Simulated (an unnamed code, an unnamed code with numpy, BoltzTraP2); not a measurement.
# MgPbS2 (invented, started as CuAu-ordered zincblende): deformation potentials from strained cells, part 2 of 2

Wanted: volume and shear deformation potentials of MgPbS2 (invented, started as CuAu-ordered zincblende), with elastic constants from the same runs. The cell was relaxed beforehand at this level; its volume lies 16.9 % over that of the starting entry.

unnamed code; DFT LDA, scalar-relativistic, plane waves, PAW.

So far. Step 5 (Strained cell: uniform, -0.5 %): The pressure is 0.77 GPa.

### 9. Strained cell: along z, -0.5 %

The opposite sign, so that central differences cancel the even orders.

The cell differs from the one that the last finished run ended in (c 6.269 → 6.207 Å).

File input.yaml:

```yaml
crystal:
  lattice:
    - [4.1829625869, 0.0, 0.0]
    - [0.0, 4.1829625869, 0.0]
    - [0.0, 0.0, 6.2070373212]
  atoms:
    - { symbol: Mg, position: [0.0, 0.0, 0.0] }
    - { symbol: Pb, position: [0.5, 0.5, 0.5] }
    - { symbol: S, position: [0.0, 0.5, 0.2038676581] }
    - { symbol: S, position: [0.5, 0.0, 0.7961323419] }
kpoints:
  mp_grid: { grid: [6, 6, 4] }
hamiltonian:
  xc: lda
scf:
  occupations: { method: gaussian, width: 0.01 }
  n_extra_bands: 8
output:
  forces: true
  stress: true
  eigenvalues: true
  eigenstates:
    kpoints:
      - [0.5, 0.5, 0.0]
      - [0.0, 0.0, 0.5]
      - [0.0, 0.5, 0.5]
      - [0.5, 0.0, 0.5]
      - [0.5, 0.5, 0.5]
  write_potential: true
  volumetric_format: npy
relax:
  adjacent_minimum: "off"
  f_tol: 0.002
  max_steps: 30
```

The run is started by

```bash
$ dft run input.yaml --threads 2 --pin off --max-ram 5120MiB --backend cpu --events-out ev --progress --plain --runs-dir out
```

Numbers of over 12 decimals in the logs are rounded to 6 here.

Log:

```text
[...]
Crystal: 4 atoms, lattice volume = 108.606 Å³
Basis set: ecut = 420 eV, 2109 PW (Γ)
Bands: 26, of which v1, the nominal top of the filled ones, is band 18 counted from 1 (17 counted from 0)
Symmetry: 8 space group operations
[...]
k-points: 30 of 144 (time reversal used)
[...]
k-point 29: bands = [... 14 lower, 1.9135, 1.9135, 2.2619, 5.4512, 7.6870, 7.6870, 9.7648, 9.8243, ... 4 higher]
--- Relaxed structure (3 steps of the walk, 3 accepted, 0 SCFs on fresh bases) ---
  F+E_penalty+E_count = -15246.14297648 eV   max|allowed force component| = 1.601e-5 eV/Å
  atoms:
    - { symbol: Mg, position: [0, 0.0, 0] }
    - { symbol: Pb, position: [0.5, 0.5, 0.500000] }
    - { symbol: S, position: [0, 0.5, 0.203489] }
    - { symbol: S, position: [0.5, 0.0, 0.796511] }
[key lines of the parts left out:]
SCF converged after 3 iterations
Free energy (F): -15246.142976 eV
Fermi energy:    5.805334 eV
P = ⅓ Tr σ = 0.2686 GPa (2.686 kbar)
```

The job ended after 7.6 s (2 threads of Intel Xeon Platinum 8488C (Sapphire Rapids), shared host; peak memory 0.44 GiB; 15 s of CPU time).

From the run's Fermi level; bands 1 to 18 are filled. Levels at the listed points:

| k1 | k2 | k3 | band 16 (eV) | band 17 (eV) | band 18 (eV) | band 19 (eV) | band 20 (eV) | band 21 (eV) |
| --- | --- | --- | --- | --- | --- | --- | --- | --- |
| 0.5 | 0.5 | 0 | -3.594 | -3.289 | -1.794 | 0.3542 | 0.3542 | 3.313 |
| 0 | 0 | 0.5 | -2.682 | -2.682 | -0.847 | 0.8509 | 2.648 | 3.166 |
| 0 | 0.5 | 0.5 | -2.714 | -2.452 | -2.132 | 1.005 | 2.796 | 3.342 |
| 0.5 | 0 | 0.5 | -2.714 | -2.452 | -2.132 | 1.005 | 2.796 | 3.342 |
| 0.5 | 0.5 | 0.5 | -3.892 | -3.543 | -0.3541 | 1.882 | 1.882 | 3.959 |

### 10. Deformation potentials

Levels of different cells share no zero. Differences between bands need none; single edges are taken against the potential at the nuclei and a deep semicore band.

This step: DFT LDA, scalar-relativistic, plane waves, PAW (unnamed code with numpy post-processing).

Numbers from this step:

```yaml
modulus_for_uniform_scaling_voigt: 50 GPa
conduction_volume_potential: 3.551 eV, from the deepest semicore band
valence_volume_potential: 0.227 eV, from the deepest semicore band
longitudinal_constants: 61.6, 61.6, 63.9 GPa, along x, y and z of the run's Cartesian frame, ions relaxed
effective_acoustic_potentials: 3.62, 3.03 eV, electrons and holes, as the scattering model takes them: the volume part, with a shear part where a uniaxial potential or b and d were obtained; below cubic symmetry the r.m.s. over the strain directions that were run, each counted once
bulk_modulus: 48.6 GPa
volume_deformation_potential_of_the_gap: 3.324 eV, dE_gap/dlnV
pressure_coefficient_of_the_gap: -47.5 meV/GPa
```

Central differences at +-0.005; hydro per unit volume strain; mean over a degenerate set; potential at the nuclei: smooth potential under a Gaussian of 0.2 Å, mean over atoms; neither reference gives absolute potentials. Deformation, by row:

| strain | band | point | kx (Å⁻¹) | ky (Å⁻¹) | kz (Å⁻¹) | dE/d(strain), from the electrostatic potential at the nuclei (eV) | the same from the deepest semicore band (eV) | lowest branch less the mean (eV) | highest branch less the mean (eV) |
| --- | --- | --- | --- | --- | --- | --- | --- | --- | --- |
| hydro | conduction | M | -0.751 | -0.751 | 0 | 1.558 | 3.551 | 0 | 0 |
| hydro | conduction | Z | 0 | 0 | -0.504 | -1.097 | 0.896 | - | - |
| hydro | conduction | R | 0 | -0.751 | -0.504 | -0.633 | 1.36 | - | - |
| hydro | valence | A | -0.751 | -0.751 | -0.504 | -1.766 | 0.227 | - | - |
| xx | conduction | M | -0.751 | -0.751 | 0 | 1.989 | 4.348 | -1.861 | 1.861 |
| xx | conduction | Z | 0 | 0 | -0.504 | -1.629 | 0.73 | - | - |
| xx | conduction | R | 0 | -0.751 | -0.504 | 0.411 | 2.77 | - | - |
| xx | conduction | R | -0.751 | 0 | -0.504 | 2.65 | 5.009 | - | - |
| xx | valence | A | -0.751 | -0.751 | -0.504 | -0.174 | 2.185 | - | - |
| zz | conduction | M | -0.751 | -0.751 | 0 | 0.695 | 1.957 | 0 | 0 |
| zz | conduction | Z | 0 | 0 | -0.504 | -0.033 | 1.229 | - | - |
| zz | conduction | R | 0 | -0.751 | -0.504 | -4.958 | -3.696 | - | - |
| zz | valence | A | -0.751 | -0.751 | -0.504 | -4.947 | -3.685 | - | - |

One per cent more volume, by uniform scaling, moves the gap of 0.74 eV by +33 meV.

### 11. Summary of results

```
modulus for uniform scaling (Voigt)     : 50 GPa
conduction volume potential             : 3.551 eV, from the deepest semicore band
valence volume potential                : 0.227 eV, from the deepest semicore band
longitudinal constants                  : 61.6, 61.6, 63.9 GPa, along x, y and z of the run's Cartesian frame, ions relaxed
effective acoustic potentials           : 3.62, 3.03 eV, electrons and holes, as the scattering model takes them: the volume part, with a shear part where a uniaxial potential or b and d were obtained; below cubic symmetry the r.m.s. over the strain directions that were run, each counted once
bulk modulus                            : 48.6 GPa
volume deformation potential of the gap : 3.324 eV, dE_gap/dlnV
pressure coefficient of the gap         : -47.5 meV/GPa
```

The gap changes by 3.32 eV per unit of uniform volume strain, and by -48 meV per GPa of hydrostatic pressure. Uniform shrinking of the cell narrows the gap. Pressure strains the axes unevenly, so the pressure coefficient follows from the strain along each axis and is not the volume potential over the bulk modulus. Differences between bands need no reference. Shifts of a single edge depend on the reference, and neither one used here is absolute. Spin–orbit coupling is left out, which can shift and split bands of the heavier elements. The structure was built on a prototype and is not known to exist; its stability against other structures was not tested. Below cubic symmetry pressure strains the axes unequally, so the pressure coefficient is built from the potentials along the axes and differs from −a/B.

[Launcher and loader lines and one remark on files are left out of these logs.]

[Logs are printed without paths, hosts, clocks, repeated set-up lines and the standing remarks that a program may print on its own settings, such as how far it seeks lower states.]

[Hosts, paths, dates, database ids (printed as entryN), source tags and the programs' standing remarks are cut or masked in the printed files.]
